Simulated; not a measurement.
## Simulated STM of Ir(100)-(3x1)-Cl, hollow site

Wanted: filled- and empty-state images of Ir(100)-(3x1)-Cl, hollow site.

Calculated with an electronic-structure code; plane-wave DFT, PBE-D3(BJ), built-in PAW, in the first sound run; inputs show where later runs differ.

Most raw output is cut from this account.

## (1) The structure

The cell holds 13 atoms: 12 Ir and 1 Cl. Cell: a = 8.146 Å, b = 2.715 Å, c = 24.327 Å, α = 90.0°, β = 90.0°, γ = 90.0°. Vacuum lies along c.

## (2) Relaxing the slab

The structure is relaxed first, because levels and dipoles at a surface follow the positions of the outer atoms.

The input, input.yaml:

```yaml
crystal:
  lattice:
    - [8.1458701193, 0.0, 0.0]
    - [0.0, 2.7152900398, 0.0]
    - [0.0, 0.0, 24.3267469483]
  atoms:
    - { symbol: Ir, position: [0.16666667, 0.5, 0.3494096444] }
    - { symbol: Ir, position: [0.5, 0.5, 0.3494096444] }
    - { symbol: Ir, position: [0.83333333, 0.5, 0.3494096444] }
    - { symbol: Ir, position: [0.0, 0.0, 0.428335117] }
    - { symbol: Ir, position: [0.33333333, 0.0, 0.428335117] }
    - { symbol: Ir, position: [0.66666667, 0.0, 0.428335117] }
    - { symbol: Ir, position: [0.16666667, 0.5, 0.5072605896] }
    - { symbol: Ir, position: [0.5, 0.5, 0.5072605896] }
    - { symbol: Ir, position: [0.83333333, 0.5, 0.5072605896] }
    - { symbol: Ir, position: [0.0, 0.0, 0.5861860622] }
    - { symbol: Ir, position: [0.33333333, 0.0, 0.5861860622] }
    - { symbol: Ir, position: [0.66666667, 0.0, 0.5861860622] }
    - { symbol: Cl, position: [0.1666666667, 0.5, 0.6505903556] }
kpoints:
  mp_grid: { grid: [4, 10, 1] }
hamiltonian:
  xc: pbe
  dispersion: d3bj
scf:
  occupations: { method: fermi_dirac, width: 0.1 }
  convergence: { dr2_threshold: 1.0e-08 }
efield:
  axis: 3
  dipole_correction: true
  ramp_position: 0.97
  ramp_width: 0.06
relax:
  f_tol: 0.015
  max_steps: 90
  constraints: [{ sites: [0, 1, 2, 3, 4, 5] }]
output:
  write_potential: true
  write_density: true
  volumetric_format: npy
```

Launch:

```console
dft run input.yaml --threads 4 --pin off --max-ram 6144MiB --backend cpu --events-out ev --progress --plain --runs-dir out
```

Wall time 2.1 min (4 threads of Intel Xeon at 2.60GHz (Ice Lake), shared host); peak memory 2 GiB; 8.2 min of CPU time.

This run has no spin polarisation although its electron count is odd.

Step by step:

| step | energy less that of the first step (eV) | largest force component (eV/Å) |
| --- | --- | --- |
| 1 | 0.0000 | 1.8366 |
| 2 | -0.1490 | 1.1966 |
| 3 | -0.3048 | 0.2576 |
| 4 | -0.3117 | 0.1158 |
| 5 | -0.3133 | 0.0368 |
| 6 | -0.3134 | 0.0055 |

The run keeps the 4 symmetry operations that it works with, so distortions that break them were not tested.

The atoms that moved most (Å):

| atom | dx | dy | dz | length |
| --- | --- | --- | --- | --- |
| Cl13 | 0.000 | 0.000 | 0.140 | 0.140 |
| Ir11 | 0.079 | 0.000 | -0.023 | 0.082 |
| Ir10 | -0.079 | 0.000 | -0.023 | 0.082 |
| Ir12 | 0.000 | 0.000 | -0.055 | 0.055 |
| Ir9 | 0.035 | 0.000 | 0.032 | 0.047 |
| Ir8 | -0.035 | 0.000 | 0.032 | 0.047 |

This step gave:

| Item | Value |
| --- | --- |
| energy at zero smearing | -144302.3533 eV |
| work function, upper face | 5.039 eV |
| work function, lower face | 5.565 eV |
| dipole along the normal | 0.06432 e·Å |
| step between the vacuum levels | -0.5262 eV |

The relaxation took 6 steps and lowered the energy by 0.31 eV; the largest force on the free atoms ends at 0.0055 eV/Å.

The work function of the upper face is 5.04 eV.

## (3) Images and spectra

This step: plane-wave DFT, PBE-D3(BJ), built-in PAW; Tersoff-Hamann images.

In the Tersoff-Hamann model the current follows the density of the states between the Fermi level and the bias, at the tip's place. That density is a faint tail, so the mesh is dense, empty bands are added and converged tightly, and narrow windows give the spectrum.

The input, input.yaml:

```yaml
crystal:
  lattice:
    - [8.1458701193, 0.0, 0.0]
    - [0.0, 2.7152900398, 0.0]
    - [0.0, 0.0, 24.3267469483]
  atoms:
    - { symbol: Ir, position: [0.1666666667, 0.5, 0.3494096444] }
    - { symbol: Ir, position: [0.5000000017, 0.5, 0.3494096444] }
    - { symbol: Ir, position: [0.8333333317, 0.5, 0.3494096444] }
    - { symbol: Ir, position: [1.7e-09, 0.0, 0.428335117] }
    - { symbol: Ir, position: [0.3333333317, 0.0, 0.428335117] }
    - { symbol: Ir, position: [0.6666666667, 0.0, 0.428335117] }
    - { symbol: Ir, position: [0.1666666667, 0.5, 0.5072399493] }
    - { symbol: Ir, position: [0.4957197844, 0.5, 0.5085589303] }
    - { symbol: Ir, position: [0.8376135489, 0.5, 0.5085589303] }
    - { symbol: Ir, position: [-0.0096673425, 0.0, 0.5852430748] }
    - { symbol: Ir, position: [0.3430006758, 0.0, 0.5852430748] }
    - { symbol: Ir, position: [0.6666666667, 0.0, 0.5839423571] }
    - { symbol: Cl, position: [0.1666666667, 0.5, 0.6563539819] }
kpoints:
  mp_grid: { grid: [8, 22, 1] }
hamiltonian:
  xc: pbe
  dispersion: d3bj
scf:
  occupations: { method: fermi_dirac, width: 0.05 }
  convergence: { dr2_threshold: 1.0e-09 }
  n_extra_bands: 26
efield:
  axis: 3
  dipole_correction: true
  ramp_position: 0.97
  ramp_width: 0.06
output:
  band_densities:
    - { e_range: [-0.2, 0] }
    - { e_range: [-0.7, 0] }
    - { e_range: [-1.5, 0] }
    - { e_range: [0, 0.2] }
    - { e_range: [0, 0.7] }
    - { e_range: [0, 1.5] }
    - { e_range: [-2.0, -1.8] }
    - { e_range: [-1.8, -1.6] }
    - { e_range: [-1.6, -1.4] }
    - { e_range: [-1.4, -1.2] }
    - { e_range: [-1.2, -1.0] }
    - { e_range: [-1.0, -0.8] }
    - { e_range: [-0.8, -0.6] }
    - { e_range: [-0.6, -0.4] }
    - { e_range: [-0.4, -0.2] }
    - { e_range: [0.2, 0.4] }
    - { e_range: [0.4, 0.6] }
    - { e_range: [0.6, 0.8] }
    - { e_range: [0.8, 1.0] }
    - { e_range: [1.0, 1.2] }
    - { e_range: [1.2, 1.4] }
    - { e_range: [1.4, 1.6] }
    - { e_range: [1.6, 1.8] }
    - { e_range: [1.8, 2.0] }
  band_residual_tolerance: 0.0001
  dos: { projected: true, e_range: [-5, 4] }
  write_potential: true
  write_density: true
  volumetric_format: npy
```

Run time: 2.6 min. Hardware: 4 threads; peak memory 4.6 GiB; 10 min of CPU time.

This step gave:

- energy at zero smearing: -144302.3242 eV
- work function, upper face: 5.047 eV
- work function, lower face: 5.577 eV
- dipole along the normal: 0.06482 e·Å
- decay constant at -0.2 V: 1.310 Å⁻¹
- decay constant at -0.7 V: 1.340 Å⁻¹
- decay constant at -1.5 V: 1.375 Å⁻¹
- decay constant at +0.2 V: 1.314 Å⁻¹
- decay constant at +0.7 V: 1.239 Å⁻¹
- decay constant at +1.5 V: 1.159 Å⁻¹
- step between the vacuum levels: -0.5303 eV

Tip height over the top atom over a1 and a2. Constant current at the density 8.530e-07 e/Å^3, sample bias +0.2 V.

Values in Å, 12 rows by 16 columns, each cell a mean:
```
3.60 3.72 3.77 3.77 3.70 3.58 3.39 3.19 3.07 3.07 3.09 3.09 3.07 3.08 3.21 3.41
3.61 3.73 3.78 3.78 3.71 3.59 3.40 3.20 3.07 3.07 3.09 3.09 3.07 3.08 3.22 3.42
3.62 3.74 3.79 3.79 3.73 3.60 3.42 3.21 3.08 3.07 3.09 3.09 3.07 3.09 3.23 3.44
3.64 3.75 3.81 3.80 3.74 3.61 3.43 3.22 3.08 3.07 3.08 3.08 3.07 3.10 3.24 3.45
3.65 3.76 3.82 3.81 3.75 3.62 3.44 3.23 3.08 3.07 3.08 3.08 3.07 3.10 3.25 3.46
3.65 3.77 3.82 3.82 3.75 3.63 3.45 3.23 3.09 3.07 3.08 3.08 3.07 3.10 3.25 3.47
3.65 3.76 3.82 3.81 3.75 3.63 3.44 3.23 3.08 3.07 3.08 3.08 3.07 3.10 3.25 3.47
3.64 3.76 3.81 3.81 3.74 3.62 3.44 3.22 3.08 3.07 3.08 3.08 3.07 3.10 3.25 3.46
3.63 3.75 3.80 3.80 3.73 3.61 3.42 3.21 3.08 3.07 3.09 3.08 3.07 3.09 3.24 3.45
3.61 3.73 3.79 3.78 3.72 3.59 3.41 3.20 3.07 3.07 3.09 3.09 3.07 3.09 3.22 3.43
3.60 3.72 3.78 3.77 3.71 3.58 3.39 3.19 3.07 3.07 3.09 3.09 3.07 3.08 3.21 3.42
3.60 3.71 3.77 3.77 3.70 3.57 3.39 3.19 3.07 3.07 3.09 3.09 3.07 3.08 3.21 3.41
```
Columns: a1 from 0 to 0.967; rows upwards: a2 from 0 to 0.95.

Tip height over the top atom over a1 and a2. Constant current at the density 4.832e-06 e/Å^3, sample bias +0.7 V.

Ten even steps from '_' (2.98 Å) to '@' (3.87 Å):
```
**##%%%%@@@@@@%%%%##**++--::..______________________..::--++
**##%%%%@@@@@@%%%%##**++==::..______________________..::==++
**##%%%%@@@@@@%%%%##**++==::..______________________..::==++
**##%%@@@@@@@@@@%%##**++==::..______________________..::==++
**##%%@@@@@@@@@@%%##**++==--..______________________..--==++
##%%%%@@@@@@@@@@%%%%##++==--..______________________..--==++
##%%%%@@@@@@@@@@%%%%##**==--..______________________..--==**
##%%%%@@@@@@@@@@%%%%##**==--..______________________..--==**
##%%@@@@@@@@@@@@@@%%##**==--..______________________..--==**
##%%@@@@@@@@@@@@@@%%##**==--::______________________::--==**
##%%@@@@@@@@@@@@@@%%##**==--..______________________..--==**
##%%%%@@@@@@@@@@%%%%##**==--..______________________..--==**
##%%%%@@@@@@@@@@%%%%##**==--..______________________..--==**
##%%%%@@@@@@@@@@%%%%##++==--..______________________..--==++
**##%%@@@@@@@@@@%%##**++==--..______________________..--==++
**##%%@@@@@@@@@@%%##**++==::..______________________..::==++
**##%%%%@@@@@@%%%%##**++==::..______________________..::==++
**##%%%%@@@@@@%%%%##**++==::..______________________..::==++
**##%%%%@@@@@@%%%%##**++--::..______________________..::--++
**##%%%%@@@@@@%%%%##**++--::..______________________..::--++
```
Columns: a1 from 0 to 0.967; rows upwards: a2 from 0 to 0.95.

Tip height over the top atom over a1 and a2. Constant current at the density 7.957e-07 e/Å^3, sample bias -0.2 V.

Ten even steps from '_' (3.07 Å) to '@' (3.84 Å):
```
**##%%@@@@@@@@@@%%##**==--..__________________________..--==
**##%%@@@@@@@@@@%%##**==--..__________________________..--==
**##%%@@@@@@@@@@%%##**==--..__________________________..--==
**##%%@@@@@@@@@@%%##**==--..__________________________..--==
**##%%@@@@@@@@@@%%##**++--..__________________________..--++
**##%%@@@@@@@@@@%%##**++--::__________________________::--++
**##%%@@@@@@@@@@%%##**++--::__________________________::--++
**##%%@@@@@@@@@@%%##**++--::__________________________::--++
**##%%@@@@@@@@@@%%##**++--::__________________________::--++
**##%%@@@@@@@@@@%%##**++--::__________________________::--++
**##%%@@@@@@@@@@%%##**++--::__________________________::--++
**##%%@@@@@@@@@@%%##**++--::__________________________::--++
**##%%@@@@@@@@@@%%##**++--::__________________________::--++
**##%%@@@@@@@@@@%%##**++--::__________________________::--++
**##%%@@@@@@@@@@%%##**++--..__________________________..--++
**##%%@@@@@@@@@@%%##**==--..__________________________..--==
**##%%@@@@@@@@@@%%##**==--..__________________________..--==
**##%%@@@@@@@@@@%%##**==--..__________________________..--==
**##%%@@@@@@@@@@%%##**==--..__________________________..--==
**##%%@@@@@@@@@@%%##**==--..__________________________..--==
```
Columns: a1 from 0 to 0.967; rows upwards: a2 from 0 to 0.95.

Tip height over the top atom over a1 and a2. Constant current at the density 2.849e-06 e/Å^3, sample bias -0.7 V.

Ten even steps from '0' (3.04 Å) to '9' (3.85 Å):
```
678899988764310000000000000134
678999998764310000000000000134
678999998764320000000000000234
678999998765320000000000000235
678999998765320000000000000235
678999998765320000000000000235
678999998765320000000000000235
678999998765320000000000000235
678999998765320000000000000235
678999998765320000000000000235
678999998765320000000000000235
678999998765320000000000000235
678999998765320000000000000235
678999998765320000000000000235
678999998765320000000000000235
678999998765320000000000000235
678999998764320000000000000234
678999998764310000000000000134
678899988764310000000000000134
678899988764310000000000000134
```
Columns: a1 from 0 to 0.967; rows upwards: a2 from 0 to 0.95.

Density over a1 and a2. Constant height 3.5 Å over the top atom, sample bias -0.2 V.

Values in units of 1e-6 e/Å³, 12 rows by 16 columns, each cell a mean:
```
1.0 1.5 1.8 1.8 1.4 1.0 0.6 0.4 0.3 0.3 0.3 0.3 0.3 0.3 0.4 0.6
1.0 1.5 1.8 1.8 1.5 1.0 0.6 0.4 0.3 0.3 0.3 0.3 0.3 0.3 0.4 0.6
1.1 1.6 1.9 1.9 1.5 1.0 0.6 0.4 0.3 0.3 0.3 0.3 0.3 0.3 0.4 0.6
1.1 1.6 2.0 1.9 1.5 1.0 0.6 0.4 0.3 0.3 0.3 0.3 0.3 0.3 0.4 0.6
1.1 1.7 2.0 2.0 1.6 1.1 0.6 0.4 0.3 0.3 0.3 0.3 0.3 0.3 0.4 0.7
1.1 1.7 2.0 2.0 1.6 1.1 0.6 0.4 0.3 0.3 0.3 0.3 0.3 0.3 0.4 0.7
1.1 1.7 2.0 2.0 1.6 1.1 0.6 0.4 0.3 0.3 0.3 0.3 0.3 0.3 0.4 0.7
1.1 1.6 2.0 1.9 1.6 1.0 0.6 0.4 0.3 0.3 0.3 0.3 0.3 0.3 0.4 0.7
1.1 1.6 1.9 1.9 1.5 1.0 0.6 0.4 0.3 0.3 0.3 0.3 0.3 0.3 0.4 0.6
1.1 1.5 1.9 1.8 1.5 1.0 0.6 0.4 0.3 0.3 0.3 0.3 0.3 0.3 0.4 0.6
1.0 1.5 1.8 1.8 1.4 1.0 0.6 0.4 0.3 0.3 0.3 0.3 0.3 0.3 0.4 0.6
1.0 1.5 1.8 1.8 1.4 1.0 0.6 0.4 0.3 0.3 0.3 0.3 0.3 0.3 0.4 0.6
```
Columns: a1 from 0 to 0.967; rows upwards: a2 from 0 to 0.95.

Table of local density of states 4 A over the top atom by energy, zero at the Fermi level; values in e/(Å³ eV):

| energy (eV) | mean over the cell | over Cl (atom 13) | over Ir (atom 10) |
| --- | --- | --- | --- |
| -1.90 | 4.0e-7 | 1.1e-6 | 5.1e-7 |
| -1.70 | 4.9e-7 | 1.4e-6 | 5.7e-7 |
| -1.50 | 4.9e-7 | 1.4e-6 | 5.8e-7 |
| -1.30 | 5.4e-7 | 1.6e-6 | 6.6e-7 |
| -1.10 | 6.8e-7 | 1.9e-6 | 7.8e-7 |
| -0.90 | 7.6e-7 | 2.0e-6 | 8.7e-7 |
| -0.70 | 7.0e-7 | 1.8e-6 | 8.3e-7 |
| -0.50 | 1.1e-6 | 2.8e-6 | 1.2e-6 |
| -0.30 | 1.2e-6 | 2.7e-6 | 1.4e-6 |
| -0.10 | 1.1e-6 | 2.6e-6 | 1.3e-6 |
| 0.10 | 1.1e-6 | 2.6e-6 | 1.4e-6 |
| 0.30 | 2.1e-6 | 5.3e-6 | 2.4e-6 |
| 0.50 | 1.9e-6 | 4.7e-6 | 2.2e-6 |
| 0.70 | 2.9e-6 | 6.6e-6 | 3.6e-6 |
| 0.90 | 3.1e-6 | 6.7e-6 | 3.7e-6 |
| 1.10 | 4.6e-6 | 1.0e-5 | 6.0e-6 |
| 1.30 | 3.6e-6 | 8.5e-6 | 4.7e-6 |
| 1.50 | 5.2e-6 | 9.5e-6 | 6.0e-6 |
| 1.70 | 5.3e-6 | 1.1e-5 | 6.6e-6 |
| 1.90 | 3.7e-6 | 8.9e-6 | 4.2e-6 |

States from -0.7 to 0 eV. Table of planar mean of the window's density by height over the top atom:

| height over the top atom (Å) | planar mean of the window's density (e/Å³) |
| --- | --- |
| 1.50 | 6.1e-4 |
| 1.75 | 3.1e-4 |
| 2.00 | 1.6e-4 |
| 2.25 | 8.3e-5 |
| 2.50 | 4.2e-5 |
| 2.75 | 2.2e-5 |
| 3.00 | 1.1e-5 |
| 3.25 | 5.6e-6 |
| 3.50 | 2.8e-6 |
| 3.75 | 1.5e-6 |
| 4.00 | 7.4e-7 |
| 4.25 | 3.8e-7 |
| 4.50 | 2.0e-7 |
| 4.75 | 1.0e-7 |
| 5.00 | 5.2e-8 |
| 5.25 | 2.7e-8 |
| 5.50 | 1.4e-8 |
| 5.75 | 7.3e-9 |
| 6.00 | 3.8e-9 |
| 6.25 | 2.0e-9 |
| 6.50 | 1.1e-9 |
| 6.75 | 5.5e-10 |

Projected DOS per atom over height of the atomic layer and energy from the Fermi level. Layers: Ir3 Ir3 Ir3 Ir3 Cl from below.

Ten even steps from '_' (0.05 states/eV) to '@' (2.06 states/eV), each cell a mean:
```
__________
__________
__________
__..______
....__..__
........__
--------__
**####++..
++++****..
##====**..
%%====##..
%%==--**..
##====##..
**==--##..
@@++==##..
%%----**::
++::::==::
**######..
**##%%**..
==++++++::
++++**====
======--::
```
Columns: height of the atomic layer (Å) from 8.5 to 16.0 (not evenly spaced); rows upwards: energy from the Fermi level (eV) from -4.97 to 3.92.

Band density in the ca plane at fractional y = 0.500, with atoms of Ir and Cl within 0.2 Å of it.

Ten steps, logarithmic in the rise over the least value, from '0' (0.00 Å⁻³) to '9' (0.13 Å⁻³), each cell a mean:
```
34554432333113454112332110000000000000000000
45777763222236776312232110000000000000000000
47888985111258887631122110000000000000000000
57999996200268888741111110000000000000000000
46888985111257787632222211000000000000000000
35676653222235665423343321000000000000000000
34444322333212332223344321000000000000000000
34443322333212222223344321000000000000000000
35666642232235665323343321000000000000000000
46888874111246787532232211000000000000000000
57999996201268888742121110000000000000000000
47899985111258888631121110000000000000000000
45777863122246786412222110000000000000000000
34555532233123554112332110000000000000000000
23443322343111232123332111100000000000000000
34565542233224444222321123210000000000000000
46788874122257667522211344421000000000000000
46899985101268888631103544431000000000000000
46899985100268888631103544431000000000000000
46888874122257777522211445421000000000000000
34665542233234444222321133310000000000000000
23443322343111232123321111100000000000000000
```
Columns run along c (16.0 Å, from fractional 0.29 to 0.95 of the cell), rows up along a (8.1 Å). Atoms in or near the plane, at fractional coordinates: Ir at (0.35, 0.17), Ir at (0.35, 0.50), Ir at (0.35, 0.83), Ir at (0.51, 0.17), Ir at (0.51, 0.50), Ir at (0.51, 0.84), Cl at (0.66, 0.17).

Band density in the ca plane at fractional y = 0.500, with atoms of Ir and Cl within 0.2 Å of it.

Values in Å⁻³, 12 rows by 16 columns, each cell a mean:
```
0.04 0.08 0.03 0.01 0.01 0.08 0.01 0.02 0.01 0.00 0.00 0.00 0.00 0.00 0.00 0.00
0.14 0.30 0.19 0.00 0.07 0.17 0.06 0.01 0.01 0.00 0.00 0.00 0.00 0.00 0.00 0.00
0.10 0.23 0.14 0.01 0.04 0.14 0.04 0.01 0.01 0.00 0.00 0.00 0.00 0.00 0.00 0.00
0.03 0.04 0.01 0.01 0.01 0.03 0.01 0.02 0.02 0.00 0.00 0.00 0.00 0.00 0.00 0.00
0.04 0.08 0.03 0.01 0.01 0.06 0.01 0.02 0.02 0.00 0.00 0.00 0.00 0.00 0.00 0.00
0.13 0.30 0.21 0.00 0.06 0.16 0.06 0.01 0.01 0.00 0.00 0.00 0.00 0.00 0.00 0.00
0.11 0.24 0.13 0.00 0.05 0.16 0.04 0.01 0.01 0.00 0.00 0.00 0.00 0.00 0.00 0.00
0.03 0.05 0.01 0.01 0.01 0.04 0.01 0.02 0.01 0.00 0.00 0.00 0.00 0.00 0.00 0.00
0.04 0.08 0.03 0.01 0.02 0.04 0.01 0.01 0.01 0.02 0.00 0.00 0.00 0.00 0.00 0.00
0.11 0.28 0.16 0.00 0.07 0.16 0.06 0.00 0.04 0.03 0.01 0.00 0.00 0.00 0.00 0.00
0.09 0.22 0.11 0.00 0.05 0.13 0.04 0.01 0.03 0.03 0.01 0.00 0.00 0.00 0.00 0.00
0.03 0.05 0.01 0.01 0.01 0.03 0.01 0.01 0.01 0.01 0.00 0.00 0.00 0.00 0.00 0.00
```
Columns run along c (16.0 Å, from fractional 0.29 to 0.95 of the cell), rows up along a (8.1 Å). Atoms in or near the plane, at fractional coordinates: Ir at (0.35, 0.17), Ir at (0.35, 0.50), Ir at (0.35, 0.83), Ir at (0.51, 0.17), Ir at (0.51, 0.50), Ir at (0.51, 0.84), Cl at (0.66, 0.17).

[end of part 1 of 2]

[Logs are printed without paths, hosts, clocks, repeated set-up lines and the standing remarks that a program may print on its own settings, such as how far it seeks lower states.]

[Hosts, paths, dates, database ids (printed as entryN), source tags and the programs' standing remarks are cut or masked in the printed files.]
